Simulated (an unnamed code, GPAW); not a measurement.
# O/Pb(111) in an electric field

How does O/Pb(111) screen a perpendicular field?

Main program and level: GPAW 26.7.0 and the unnamed code; unnamed-code plane waves; slab in vacuum with a dipole correction, relaxation; PAW set soft_1, in the first sound run; inputs show where later runs differ.

Most raw output is cut from this account.

## Step 1: The structure

The cell holds 17 atoms: 16 Pb and 1 O. Its edges and angles: a = 7.000 Å, b = 7.000 Å, c = 23.214 Å, α = 90.0°, β = 90.0°, γ = 60.0°. Vacuum lies along c.

## Step 2: Relaxation

Forces are removed first; all later runs use this geometry. The lowest 8 atoms are held at bulk positions and keep their forces.

File input.yaml:

```yaml
crystal:
  lattice:
    - [7.0003571337, 0.0, 0.0]
    - [3.5001785669, 6.0624871134, 0.0]
    - [0.0, 0.0, 23.2144712849]
  atoms:
    - { symbol: Pb, position: [0.0, 0.0, 0.3015360511] }
    - { symbol: Pb, position: [0.1666666667, 0.1666666666, 0.424643909] }
    - { symbol: Pb, position: [0.3333333334, 0.3333333334, 0.5477517669] }
    - { symbol: Pb, position: [0.0, 0.0, 0.6708596249] }
    - { symbol: Pb, position: [0.0, 0.5, 0.3015360511] }
    - { symbol: Pb, position: [0.1666666667, 0.6666666666, 0.424643909] }
    - { symbol: Pb, position: [0.3333333334, 0.8333333334, 0.5477517669] }
    - { symbol: Pb, position: [0.0, 0.5, 0.6708596249] }
    - { symbol: Pb, position: [0.5, 0.0, 0.3015360511] }
    - { symbol: Pb, position: [0.6666666666, 0.1666666666, 0.424643909] }
    - { symbol: Pb, position: [0.8333333334, 0.3333333334, 0.5477517669] }
    - { symbol: Pb, position: [0.5, 0.0, 0.6708596249] }
    - { symbol: Pb, position: [0.5, 0.5, 0.3015360511] }
    - { symbol: Pb, position: [0.6666666666, 0.6666666666, 0.424643909] }
    - { symbol: Pb, position: [0.8333333334, 0.8333333334, 0.5477517669] }
    - { symbol: Pb, position: [0.5, 0.5, 0.6708596249] }
    - { symbol: O, position: [0.3333333333, 0.3333333333, 0.6984639489] }
kpoints:
  mp_grid: { grid: [5, 5, 1] }
hamiltonian:
  xc: pbe
  pseudopotentials: { kind: paw, paw: { folder: soft_1 } }
scf:
  occupations: { method: fermi_dirac, width: 0.1 }
efield:
  axis: 3
  dipole_correction: true
  ramp_width: 0.05
relax:
  f_tol: 0.02
  max_steps: 60
  constraints: [{ sites: [0, 1, 4, 5, 8, 9, 12, 13] }]
output:
  write_potential: true
  write_density: true
  volumetric_format: npy
```

Started as:

```bash
$ dft run input.yaml --threads 4 --pin off --max-ram 8192MiB --backend cpu --events-out ev --progress --plain --runs-dir out
```

Run time: 2.4 min. Hardware: 4 threads of Arm Neoverse V1, shared host; peak memory 2.7 GiB; 9.4 min of CPU time.

The steps of the relaxation:

```csv
step,energy less that of the first step (eV),largest force component (eV/Å)
1,0.0000,1.7484
2,-0.3085,0.4658
3,-0.3662,0.2571
4,-0.3914,0.0487
5,-0.3899,0.0686
6,-0.3946,0.0192
7,-0.3952,0.0022
```

Relaxation step 5 was tried and not accepted.

Forces are held to the 6 operations that the run works with; a distortion that breaks them can't arise in this run.

The atoms that moved most (Å):

```
atom      dx      dy     dz  length
 O17   0.000   0.000  0.524   0.524
Pb16   0.034   0.020  0.227   0.230
Pb12   0.000  -0.039  0.227   0.230
 Pb8  -0.034   0.020  0.227   0.230
Pb11   0.000  -0.021  0.092   0.094
 Pb7  -0.018   0.010  0.092   0.094
Pb15   0.018   0.010  0.092   0.094
 Pb3   0.000   0.000  0.084   0.084
```

This step gave:

- free energy: -191106.2807 eV
- smearing term TS: 0.2687 eV
- symmetry operations: 6
- upper work function: 4.084 eV
- lower work function: 3.777 eV
- dipole along the normal: -0.07194 e·Å
- dipole field: -0.01321 V/Å
- vacuum level above: 7.678 eV
- vacuum level below: 7.371 eV

Table of electrostatic potential energy of an electron (with the applied field's), less the Fermi level, planar mean by z:

z (Å), electrostatic potential energy of an electron (with the applied field's), less the Fermi level, planar mean (eV) and a bar from the least value:
```
      0.0        3.9 ##############################
      0.5        3.8 #############################
      1.0        3.8 #############################
      1.5        3.8 #############################
      2.0        3.8 #############################
      2.5        3.8 #############################
      3.0        3.8 #############################
      3.5        3.8 #############################
      4.0        3.7 #############################
      4.5        3.7 #############################
      5.0        3.4 #############################
      5.5        2.5 ###########################
      6.0       -0.7 #####################
      6.5       -9.0 ######
      7.0      -12.1 
      7.5       -9.2 #####
      8.0       -0.9 #####################
      8.5        1.1 #########################
      9.0       -2.9 #################
      9.5      -10.7 ###
     10.0      -12.0 
     10.5       -6.9 ##########
     11.0        0.5 #######################
     11.5        1.2 #########################
     12.0       -3.9 ###############
     12.5      -11.2 ##
     13.0      -11.8 #
     13.5       -6.0 ###########
     14.0        0.7 ########################
     14.5        0.9 ########################
     15.0       -4.9 #############
     15.5      -11.5 #
     16.0      -11.6 #
     16.5       -6.2 ###########
     17.0        0.3 #######################
     17.5        3.2 ############################
     18.0        3.9 ##############################
     18.5        4.0 ##############################
     19.0        4.1 ##############################
     19.5        4.1 ##############################
     20.0        4.1 ##############################
     20.5        4.1 ##############################
     21.0        4.1 ##############################
     21.5        4.1 ##############################
     22.0        4.1 ##############################
     22.5        4.1 ##############################
     23.0        4.0 ##############################
```

The valence density, planar mean by z:

z (Å), valence density, planar mean (e/Å³) and a bar:
```
      3.0       0.00 
      3.5       0.00 
      4.0       0.00 
      4.5       0.00 
      5.0       0.01 
      5.5       0.04 #
      6.0       0.15 ####
      6.5       0.60 #################
      7.0       1.03 ##############################
      7.5       0.59 #################
      8.0       0.17 #####
      8.5       0.11 ###
      9.0       0.24 #######
      9.5       0.77 ######################
     10.0       0.99 #############################
     10.5       0.43 ############
     11.0       0.13 ####
     11.5       0.10 ###
     12.0       0.27 ########
     12.5       0.83 ########################
     13.0       0.94 ###########################
     13.5       0.37 ###########
     14.0       0.12 ###
     14.5       0.11 ###
     15.0       0.31 #########
     15.5       0.88 ##########################
     16.0       0.92 ###########################
     16.5       0.45 #############
     17.0       0.20 ######
     17.5       0.05 #
     18.0       0.01 
     18.5       0.00 
     19.0       0.00 
     19.5       0.00 
     20.0       0.00
```

The relaxation lowered the energy of the cell by 0.395 eV.

## Step 3: Plane waves, PBE

The work function is the vacuum plateau of the electrostatic potential less the Fermi level; a dipole layer lets the two faces have plateaus of their own.

This step: GPAW, PAW setups; slab in vacuum (GPAW 26.7.0).

File run.py:

```python
import json
import numpy as np
from ase import Atoms
from gpaw import GPAW, PW

slab = Atoms(
    ['Pb', 'Pb', 'Pb', 'Pb', 'Pb', 'Pb', 'Pb', 'Pb', 'Pb', 'Pb', 'Pb', 'Pb', 'Pb', 'Pb', 'Pb', 'Pb', 'O'],
    positions=[
        [0.00000, -0.00000, 7.00000],
        [1.75009, 1.01041, 9.85788],
        [3.50018, 2.02083, 12.80006],
        [0.00000, -0.00000, 15.63419],
        [1.75009, 3.03124, 7.00000],
        [3.50018, 4.04166, 9.85788],
        [5.23222, 5.06249, 12.80794],
        [1.71597, 3.05094, 15.80046],
        [3.50018, -0.00000, 7.00000],
        [5.25027, 1.01041, 9.85788],
        [7.00036, 1.99999, 12.80794],
        [3.50018, -0.03940, 15.80046],
        [5.25027, 3.03124, 7.00000],
        [7.00036, 4.04166, 9.85788],
        [8.76850, 5.06249, 12.80794],
        [5.28439, 3.05094, 15.80046],
        [3.50018, 2.02083, 16.73809]],
    cell=[[7.00036, -0.0, 0.0], [3.50018, 6.06249, 0.0], [0.0, 0.0, 23.21447]],
    pbc=[True, True, False])

slab.calc = GPAW(mode=PW(500), xc='PBE', kpts={'size': (5, 5, 1), 'gamma': True},
                 occupations={'name': 'fermi-dirac', 'width': 0.1}, nbands='200%',
                 convergence={'density': 1e-05}, maxiter=200,
                 poissonsolver={'dipolelayer': 'xy'},
                 symmetry={'tolerance': 1e-3}, txt='slab.txt')
result = {}
energy = slab.get_potential_energy()
fermi = slab.calc.get_fermi_level()
v = slab.calc.get_electrostatic_potential().mean((0, 1)) - fermi
n = slab.calc.get_pseudo_density().mean((0, 1))
L = slab.cell[2, 2]
z = np.arange(len(v)) * L / len(v)
low, high = slab.positions[:, 2].min(), slab.positions[:, 2].max()
below, above = np.interp([low - 4.8, high + 4.8], z, v)
slopes = [np.interp(x, z, np.gradient(v, z)) for x in (low - 4.8, high + 4.8)]
eps = np.array([[slab.calc.get_eigenvalues(k, s) for k in range(len(slab.calc.get_ibz_k_points()))]
                for s in range(slab.calc.get_number_of_spins())]) - fermi
top, bottom = eps[eps < 0].max(), eps[eps > 0].min()
dipole = slab.get_dipole_moment()[2]
print(f'energy {energy:.4f} eV, Fermi level {fermi:.4f} eV, dipole {dipole:.5f} e A')
print(f'potential 4.8 A off the faces, from the Fermi level: lower {below:.4f} eV, upper {above:.4f} eV')
print(f'slope of the potential there: lower {slopes[0]:.5f}, upper {slopes[1]:.5f} eV/A')
print(f'nearest levels on the mesh: {top:.4f} and {bottom:.4f} eV')
print('magnetic moment', round(slab.get_magnetic_moment(), 3))
result.update(energy=energy, fermi=fermi, dipole=dipole, below=below, above=above, slopes=slopes, edges=[top, bottom],
              z=z.tolist(), v=v.tolist(), n=n.tolist(), positions=slab.positions.tolist(),
              forces=slab.get_forces(apply_constraint=False).tolist(), moments=slab.get_magnetic_moments().tolist())
json.dump(result, open('result.json', 'w'))
```

Started as:

```bash
$ OMP_NUM_THREADS=1 OPENBLAS_NUM_THREADS=1 python run.py
```

This step gave:

* dipole along the normal: -0.07209 e·Å
* levels nearest the Fermi level on the mesh: -0.02562, 0.02973 eV from the Fermi level
* upper work function: 4.106 eV
* lower work function: 3.799 eV

The electrostatic potential energy of an electron (without an applied field's), less the Fermi level, planar mean by z:

z (Å), electrostatic potential energy of an electron (without an applied field's), less the Fermi level, planar mean (eV) and a bar from the least value:
```
      0.0        4.0 ##############################
      0.5        3.8 ##############################
      1.0        3.8 ##############################
      1.5        3.8 ##############################
      2.0        3.8 ##############################
      2.5        3.8 ##############################
      3.0        3.8 ##############################
      3.5        3.8 ##############################
      4.0        3.8 ##############################
      4.5        3.7 ##############################
      5.0        3.4 #############################
      5.5        2.6 ############################
      6.0       -0.4 #########################
      6.5      -10.4 #############
      7.0      -21.7 
      7.5      -10.5 #############
      8.0       -0.8 ########################
      8.5        1.2 ###########################
      9.0       -2.4 ######################
      9.5      -14.9 ########
     10.0      -20.4 #
     10.5       -6.6 ##################
     11.0        0.5 ##########################
     11.5        1.3 ###########################
     12.0       -3.2 #####################
     12.5      -16.5 ######
     13.0      -19.4 ###
     13.5       -5.4 ###################
     14.0        0.8 ##########################
     14.5        1.0 ##########################
     15.0       -4.4 ####################
     15.5      -17.7 #####
     16.0      -18.2 ####
     16.5       -5.9 ##################
     17.0        0.2 #########################
     17.5        3.2 #############################
     18.0        3.9 ##############################
     18.5        4.0 ##############################
     19.0        4.1 ##############################
     19.5        4.1 ##############################
     20.0        4.1 ##############################
     20.5        4.1 ##############################
     21.0        4.1 ##############################
     21.5        4.1 ##############################
     22.0        4.1 ##############################
     22.5        4.1 ##############################
     23.0        4.0 ##############################
```

The pseudo valence density, planar mean oscillates, so the rows of the table below give means over windows of 2.9 Å about each position, cut where the curve ends. Its maxima inside the range that stand out by 2 % of the span (Å: e/Å³): 7.0: 1.20, 9.9: 1.20, 12.8: 1.19, 15.7: 1.14. Its minima: 8.5: 0.109, 11.4: 0.0961, 14.3: 0.0964.

Table of pseudo valence density, planar mean by z; means over each step:

z (Å), pseudo valence density, planar mean (e/Å³) and a bar:
```
     1.45       0.00 
     4.35       0.01 #
     7.25       0.45 ############################
    10.15       0.45 ############################
    13.05       0.45 ############################
    15.95       0.49 ##############################
    18.85       0.01 
    21.75       0.00
```

Force by atom:

```
atom  x (eV/Å)  y (eV/Å)  z (eV/Å)    size
 Pb1    0.0000    0.0000    0.0329  0.0329
 Pb2   -0.0112   -0.0065   -0.0216  0.0251
 Pb3    0.0000    0.0000    0.0019  0.0019
 Pb4    0.0000    0.0000   -0.0182  0.0182
 Pb5   -0.0362    0.0209    0.0575  0.0711
 Pb6    0.0000    0.0130   -0.0216  0.0251
 Pb7   -0.0051    0.0029    0.0015  0.0061
 Pb8    0.0385   -0.0222    0.0076  0.0451
 Pb9    0.0000   -0.0418    0.0575  0.0711
Pb10    0.0112   -0.0065   -0.0216  0.0251
Pb11    0.0000   -0.0059    0.0015  0.0061
Pb12    0.0000    0.0444    0.0076  0.0451
Pb13    0.0362    0.0209    0.0575  0.0711
Pb14    0.0000    0.0000   -0.0875  0.0875
Pb15    0.0051    0.0029    0.0015  0.0061
Pb16   -0.0385   -0.0222    0.0076  0.0451
 O17    0.0000    0.0000   -0.0273  0.0273
```

The potential is flat to 0.001 eV/Å where it is read, so the vacuum is wide enough. The geometry is the other program's minimum; here the largest force on a free atom is 0.045 eV/Å.

## Step 4: In a field

A uniform field along the normal polarises the slab; the atoms stay fixed, so this is the electronic response alone.

Edit run.py of step 3 so:

```diff
@@ -4,2 +4,3 @@
 from gpaw import GPAW, PW
+from gpaw.external import ConstantElectricField
 
@@ -32,2 +33,3 @@
                  poissonsolver={'dipolelayer': 'xy'},
+                 external=ConstantElectricField(-0.2, [0, 0, 1]),
                  symmetry={'tolerance': 1e-3}, txt='slab.txt')
```

This step gave:

* dipole along the normal: -0.6440 e·Å
* levels nearest the Fermi level on the mesh: -0.02405, 0.02410 eV from the Fermi level
* potential below the slab, the applied field's own ramp left out: 2.531 eV from the Fermi level
* potential above the slab, the applied field's own ramp left out: 5.277 eV from the Fermi level

Table of electrostatic potential energy of an electron (without an applied field's), less the Fermi level, planar mean by z:

z (Å), electrostatic potential energy of an electron (without an applied field's), less the Fermi level, planar mean (eV) and a bar from the least value:
```
      0.0        3.9 #############################
      0.5        2.5 ###########################
      1.0        2.5 ###########################
      1.5        2.5 ###########################
      2.0        2.5 ###########################
      2.5        2.5 ###########################
      3.0        2.5 ###########################
      3.5        2.5 ###########################
      4.0        2.5 ###########################
      4.5        2.4 ###########################
      5.0        2.2 ###########################
      5.5        1.4 ##########################
      6.0       -1.5 #######################
      6.5      -11.4 ############
      7.0      -22.6 
      7.5      -11.4 ############
      8.0       -1.5 #######################
      8.5        0.6 #########################
      9.0       -2.9 #####################
      9.5      -15.3 ########
     10.0      -20.8 ##
     10.5       -6.8 #################
     11.0        0.4 #########################
     11.5        1.2 ##########################
     12.0       -3.2 #####################
     12.5      -16.3 #######
     13.0      -19.2 ####
     13.5       -5.1 ###################
     14.0        1.3 ##########################
     14.5        1.5 ##########################
     15.0       -3.7 ####################
     15.5      -16.9 ######
     16.0      -17.3 ######
     16.5       -5.0 ###################
     17.0        1.2 ##########################
     17.5        4.3 #############################
     18.0        5.0 ##############################
     18.5        5.2 ##############################
     19.0        5.3 ##############################
     19.5        5.3 ##############################
     20.0        5.3 ##############################
     20.5        5.3 ##############################
     21.0        5.3 ##############################
     21.5        5.3 ##############################
     22.0        5.3 ##############################
     22.5        5.3 ##############################
     23.0        4.7 #############################
```

Force by atom:

```csv
atom,x (eV/Å),y (eV/Å),z (eV/Å),size
Pb1,0.0000,0.0000,0.0293,0.0293
Pb2,-0.0115,-0.0066,-0.0198,0.0238
Pb3,0.0000,0.0000,0.0039,0.0039
Pb4,0.0000,0.0000,-0.0196,0.0196
Pb5,-0.0362,0.0209,0.0535,0.0679
Pb6,0.0000,0.0133,-0.0198,0.0238
Pb7,-0.0032,0.0018,0.0036,0.0051
Pb8,0.0220,-0.0127,-0.0141,0.0291
Pb9,0.0000,-0.0418,0.0535,0.0679
Pb10,0.0115,-0.0066,-0.0198,0.0238
Pb11,0.0000,-0.0037,0.0036,0.0051
Pb12,0.0001,0.0254,-0.0141,0.0291
Pb13,0.0362,0.0209,0.0535,0.0679
Pb14,0.0000,0.0000,-0.0842,0.0842
Pb15,0.0032,0.0018,0.0036,0.0051
Pb16,-0.0220,-0.0127,-0.0142,0.0291
O17,-0.0003,-0.0002,0.0338,0.0338
```

The dipole is now -0.644 e Å, against -0.072 in the run without a field.

(Part 1 of 2 ends here.)

[Logs are printed without paths, hosts, clocks, repeated set-up lines and the standing remarks that a program may print on its own settings, such as how far it seeks lower states.]

[Hosts, paths, dates, database ids (printed as entryN), source tags and the programs' standing remarks are cut or masked in the printed files.]
